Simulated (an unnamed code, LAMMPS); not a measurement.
# Structural relaxation of amorphous 30In2O3-33ZnO-37SnO2 (mol %) (98 atoms), part 2 of 2

How does amorphous 30In2O3-33ZnO-37SnO2 (mol %) (98 atoms) relax, and what do bonds, charges and levels look like afterwards?

unnamed code; Kohn-Sham DFT, PBE, PAW (set soft_2), plane waves.

The cell: 18 In, 10 Zn, 11 Sn and 59 O. The quench rate of 100 K/ps is orders of magnitude faster than experiment. The starting topology of bonds comes from the classical model. The Brillouin zone is sampled at Γ only, in a cell whose shortest periodic width is 11 Å.

So far. Step 4 (Relaxation): The relaxation changed the energy by -19.4 meV/atom, and atoms moved by 0.15 Å r.m.s., 0.49 Å at most.

## (6) Single point at the relaxed geometry

One more single point at the end of the walk gives the fuller output and checks the residual forces.

File input.yaml:

```yaml
crystal:
  lattice:
    - [10.94262, 0.0, 0.0]
    - [0.0, 10.94262, 0.0]
    - [0.0, 0.0, 10.94262]
  atoms:
    - { symbol: In, position: [0.17984, 0.99386, 0.20076] }
    - { symbol: In, position: [0.25035, 0.09103, 0.86004] }
    - { symbol: In, position: [0.70923, 0.18649, 0.5299] }
    - { symbol: In, position: [0.77201, 0.30171, 0.01173] }
    - { symbol: In, position: [0.81227, 0.51573, 0.27589] }
    - { symbol: In, position: [0.42217, 0.14633, 0.59047] }
    - { symbol: In, position: [0.4624, 0.02421, 0.29345] }
    - { symbol: In, position: [0.618, 0.60715, 0.07127] }
    - { symbol: In, position: [0.10485, 0.67555, 0.43356] }
    - { symbol: In, position: [0.16098, 0.80807, 0.91496] }
    - { symbol: In, position: [0.46688, 0.84601, 0.03826] }
    - { symbol: In, position: [0.29794, 0.7089, 0.21816] }
    - { symbol: In, position: [0.85144, 0.70365, 0.57671] }
    - { symbol: In, position: [0.70428, 0.86017, 0.27401] }
    - { symbol: In, position: [0.28136, 0.52689, 0.93009] }
    - { symbol: In, position: [0.18456, 0.3801, 0.68059] }
    - { symbol: In, position: [0.70456, 0.01186, 0.7747] }
    - { symbol: In, position: [0.96554, 0.7719, 0.14907] }
    - { symbol: Zn, position: [0.91239, 0.98, 0.49624] }
    - { symbol: Zn, position: [0.58265, 0.0943, 0.02209] }
    - { symbol: Zn, position: [0.92989, 0.43361, 0.5491] }
    - { symbol: Zn, position: [0.05982, 0.29578, 0.95855] }
    - { symbol: Zn, position: [0.61588, 0.66303, 0.78768] }
    - { symbol: Zn, position: [0.42883, 0.89594, 0.77428] }
    - { symbol: Zn, position: [0.99784, 0.15757, 0.68259] }
    - { symbol: Zn, position: [0.97273, 0.02074, 0.95542] }
    - { symbol: Zn, position: [0.32268, 0.43187, 0.40423] }
    - { symbol: Zn, position: [0.80992, 0.79231, 0.90049] }
    - { symbol: Sn, position: [0.50283, 0.34357, 0.81081] }
    - { symbol: Sn, position: [0.16837, 0.89284, 0.62763] }
    - { symbol: Sn, position: [0.33129, 0.63597, 0.62131] }
    - { symbol: Sn, position: [0.58308, 0.30572, 0.25526] }
    - { symbol: Sn, position: [0.15494, 0.18537, 0.43378] }
    - { symbol: Sn, position: [0.32413, 0.29024, 0.12151] }
    - { symbol: Sn, position: [0.60877, 0.83141, 0.5521] }
    - { symbol: Sn, position: [0.9392, 0.55572, 0.86495] }
    - { symbol: Sn, position: [0.61318, 0.46655, 0.55557] }
    - { symbol: Sn, position: [0.88628, 0.13469, 0.22895] }
    - { symbol: Sn, position: [0.08258, 0.44143, 0.22329] }
    - { symbol: O, position: [0.77926, 0.85459, 0.4644] }
    - { symbol: O, position: [0.22363, 0.74475, 0.74032] }
    - { symbol: O, position: [0.0118, 0.81425, 0.55353] }
    - { symbol: O, position: [0.58618, 0.01895, 0.61085] }
    - { symbol: O, position: [0.67065, 0.64418, 0.53398] }
    - { symbol: O, position: [0.67857, 0.43404, 0.1247] }
    - { symbol: O, position: [0.91388, 0.5624, 0.68572] }
    - { symbol: O, position: [0.08323, 0.04873, 0.54952] }
    - { symbol: O, position: [0.28851, 0.27637, 0.53449] }
    - { symbol: O, position: [0.11537, 0.22725, 0.80038] }
    - { symbol: O, position: [0.65749, 0.43346, 0.36768] }
    - { symbol: O, position: [0.24387, 0.6772, 0.03275] }
    - { symbol: O, position: [0.21044, 0.55734, 0.30531] }
    - { symbol: O, position: [0.26336, 0.77431, 0.50268] }
    - { symbol: O, position: [0.72517, 0.80903, 0.71452] }
    - { symbol: O, position: [0.86672, 0.94006, 0.20718] }
    - { symbol: O, position: [0.17447, 0.39811, 0.06598] }
    - { symbol: O, position: [0.22753, 0.14639, 0.05279] }
    - { symbol: O, position: [0.82835, 0.11055, 0.40179] }
    - { symbol: O, position: [0.55347, 0.17669, 0.39446] }
    - { symbol: O, position: [0.60361, 0.48829, 0.74779] }
    - { symbol: O, position: [0.32325, 0.91764, 0.92161] }
    - { symbol: O, position: [0.93015, 0.57686, 0.42927] }
    - { symbol: O, position: [0.04324, 0.29576, 0.5567] }
    - { symbol: O, position: [0.90728, 0.38687, 0.92042] }
    - { symbol: O, position: [0.81424, 0.96044, 0.92138] }
    - { symbol: O, position: [0.55122, 0.28831, 0.62549] }
    - { symbol: O, position: [0.93673, 0.1751, 0.04515] }
    - { symbol: O, position: [0.34329, 0.89971, 0.18751] }
    - { symbol: O, position: [0.07461, 0.91599, 0.0579] }
    - { symbol: O, position: [0.19751, 0.31371, 0.29947] }
    - { symbol: O, position: [0.71664, 0.19572, 0.16854] }
    - { symbol: O, position: [0.47793, 0.75588, 0.6692] }
    - { symbol: O, position: [0.47317, 0.17862, 0.14704] }
    - { symbol: O, position: [0.41391, 0.38996, 0.97797] }
    - { symbol: O, position: [0.05582, 0.1043, 0.29394] }
    - { symbol: O, position: [0.43957, 0.52737, 0.50768] }
    - { symbol: O, position: [0.41942, 0.39453, 0.24647] }
    - { symbol: O, position: [0.09636, 0.96629, 0.80121] }
    [... 14 atom lines left out ...]
    - { symbol: O, position: [0.63441, 0.22887, 0.89816] }
    - { symbol: O, position: [0.38195, 0.20808, 0.78187] }
    - { symbol: O, position: [0.18667, 0.53354, 0.55519] }
    - { symbol: O, position: [0.55349, 0.97109, 0.88686] }
    - { symbol: O, position: [0.97054, 0.57275, 0.15979] }
    - { symbol: O, position: [0.76101, 0.69375, 0.1932] }
kpoints:
  mp_grid: { grid: [1, 1, 1] }
hamiltonian:
  xc: pbe
scf:
  occupations: { method: gaussian, width: 0.05 }
output:
  forces: true
  stress: true
  populations: true
  dos:
    method: { smearing: { sigma: 0.08 } }
    de: 0.1
    projected: { site_lists: { In: [In], O: [O], Sn: [Sn], Zn: [Zn] } }
  eigenvalues: true
  write_density: true
  write_potential: true
  volumetric_format: npy
  elf: true
```

Started as:

```sh
$ dft run input.yaml --threads 4 --pin off --max-ram 8192MiB --backend cpu --events-out ev --progress --plain --runs-dir out
```

Run time: 30 s. Hardware: 4 threads of Arm Neoverse V2, shared host; peak memory 2.1 GiB; 2 min of CPU time.

Read from the output:

* free energy: -233688.1161 eV
* free energy per atom: -2384.5726 eV/atom
* SCF cycles: 10
* pressure: 0.4206 GPa
* r.m.s. force component: 0.00717 eV/Å
* longest force: 0.03788 eV/Å
* Fermi energy: 8.109 eV
* gap (highest filled to lowest empty level): 0.5094 eV
* spilling of the projection: 0.004844

Löwdin charges by element and coordination (they lack the spilled electrons, 0.043 e an atom on average):

```csv
element,coordination,atoms,mean charge (e),spread,least,most
In,all,18,1.11,0.0398,1.04,1.19
In,5,6,1.13,0.047,1.04,1.19
In,6,12,1.11,0.0339,1.05,1.16
O,all,59,-0.831,0.0675,-1.02,-0.733
O,3,26,-0.820,0.0641,-1.02,-0.740
O,4,32,-0.837,0.069,-0.96,-0.733
O,5,1,-0.903,0,-0.903,-0.903
Sn,all,11,1.66,0.0117,1.64,1.68
Sn,5,2,1.66,0.0172,1.64,1.68
Sn,6,9,1.66,0.0099,1.65,1.68
Zn,all,10,1.48,0.0145,1.46,1.50
Zn,4,6,1.48,0.0171,1.46,1.50
Zn,5,3,1.49,0.0094,1.48,1.50
Zn,6,1,1.49,0,1.49,1.49
```

Density of states as counts of states in windows of 1 eV (from the Fermi level), total and the larger projections:

```csv
from (eV),to (eV),total,O p,Zn d,In s
-10,-8,0.0,0.0,0.0,0.0
-8,-7,12.2,6.5,0.5,0.3
-7,-6,17.4,8.5,3.5,1.3
-6,-5,77.9,26.2,41.3,4.4
-5,-4,79.8,30.7,37.1,2.9
-4,-3,58.0,39.6,7.1,1.1
-3,-2,67.5,55.4,3.8,0.4
-2,-1,94.7,85.4,3.5,0.3
-1,0,46.7,42.5,2.4,0.1
0,1,2.0,0.3,0.0,0.6
1,2,0.0,0.0,0.0,0.0
2,3,9.4,3.2,0.0,1.4
3,4,15.4,5.2,0.0,3.1
4,5,25.1,7.9,0.0,6.4
```

The curve was stored every 0.10 eV, coarse against its broadening of 0.08 eV, so these counts are rough.

Between -22 and -10 eV lie 408 more states.

The levels nearest the highest filled one (over half full), pooled over k-points and spins:

```csv
level less the highest filled one (eV),occupation
-0.303,2
-0.261,2
-0.244,2
-0.186,2
-0.0831,2
0,2
0.509,0
2.76,0
3.00,0
3.06,0
3.17,0
3.26,0
```

Mean Löwdin charges: In +1.11, O -0.83, Sn +1.66, Zn +1.48 e (they miss 0.48 % of the electrons, so they add up to more than the cell's charge).

Local excerpt of 13 atoms (numbers count through the whole input) about O65, whose charge lies farthest from its element's mean; x, y, z are measured from there.

```csv
atom,x,y,z,distance (Å),bonds,Löwdin charge (e)
O65,0.00,0.00,0.00,0.00,3,-1.02
Zn28,-0.05,-1.84,-0.23,1.85,4,1.46
Zn26,1.73,0.66,0.37,1.89,4,1.48
In17,-1.20,0.56,-1.61,2.08,5,1.04
O96,-2.85,0.12,-0.38,2.88,4,-0.95
O54,-0.97,-1.66,-2.26,2.97,5,-0.90
O67,1.34,2.35,1.35,3.02,4,-0.95
Zn20,-2.53,1.46,1.10,3.13,5,1.50
O83,1.84,-2.59,0.16,3.18,4,-0.84
O55,0.57,-0.22,3.13,3.19,3,-0.78
O79,0.23,1.45,-2.89,3.24,4,-0.93
O69,2.85,-0.49,1.49,3.25,4,-0.85
O78,3.09,0.06,-1.31,3.36,4,-0.86
```

The column of bonds counts only the pairs O-In within 2.73 Å, O-Sn within 2.73 Å, O-Zn within 2.50 Å; other neighbours, such as metal atoms beside each other in a compound, aren't counted, and periodic images can show an atom twice.

## (7) Results

* energy change in the relaxation: -19.41 meV/atom
* r.m.s. displacement: 0.1517 Å
* largest displacement: 0.4907 Å
* free energy per atom: -2384.5726 eV/atom
* pressure: 0.4206 GPa
* r.m.s. force component: 0.00717 eV/Å
* gap (highest filled to lowest empty level): 0.5094 eV
* wall time of the 3 DFT runs: 2.6 min

What this shows: Relaxation lowers the energy by 19.4 meV/atom and moves atoms by 0.15 Å r.m.s.; the r.m.s. force component goes from 0.34 to 0.0072 eV/Å. By the final cutoffs 2 of 207 bonded pairs parted and 6 joined. First to last step the energy falls by 1.902 eV; the largest move, 0.49 Å, is that of In17. The O-In bonds change most in mean length: from 2.179 Å (spread 0.105) to 2.209 Å (spread 0.101), and their number from 100 to 102. Counting bonds as in the table, 67 % of In atoms have 6, 54 % of O atoms have 4, 82 % of Sn atoms have 6 and 60 % of Zn atoms have 4 bonded neighbours. Between filled and empty levels lie 0.509 eV (at Γ alone); a semilocal functional tends to put such gaps too low. In a disordered cell it changes from sample to sample, and tail or defect levels can set it.

Caveats: The starting topology of bonds comes from the classical model; in DFT 2 of its 207 bonded pairs passed out of the cutoffs and 6 came within them. The stress is far from hydrostatic: its diagonal is 2.3, -1.4, 0.4 GPa, compression counted positive.

[Logs are printed without paths, hosts, clocks, repeated set-up lines and the standing remarks that a program may print on its own settings, such as how far it seeks lower states.]

[Hosts, paths, dates, database ids (printed as entryN), source tags and the programs' standing remarks are cut or masked in the printed files.]
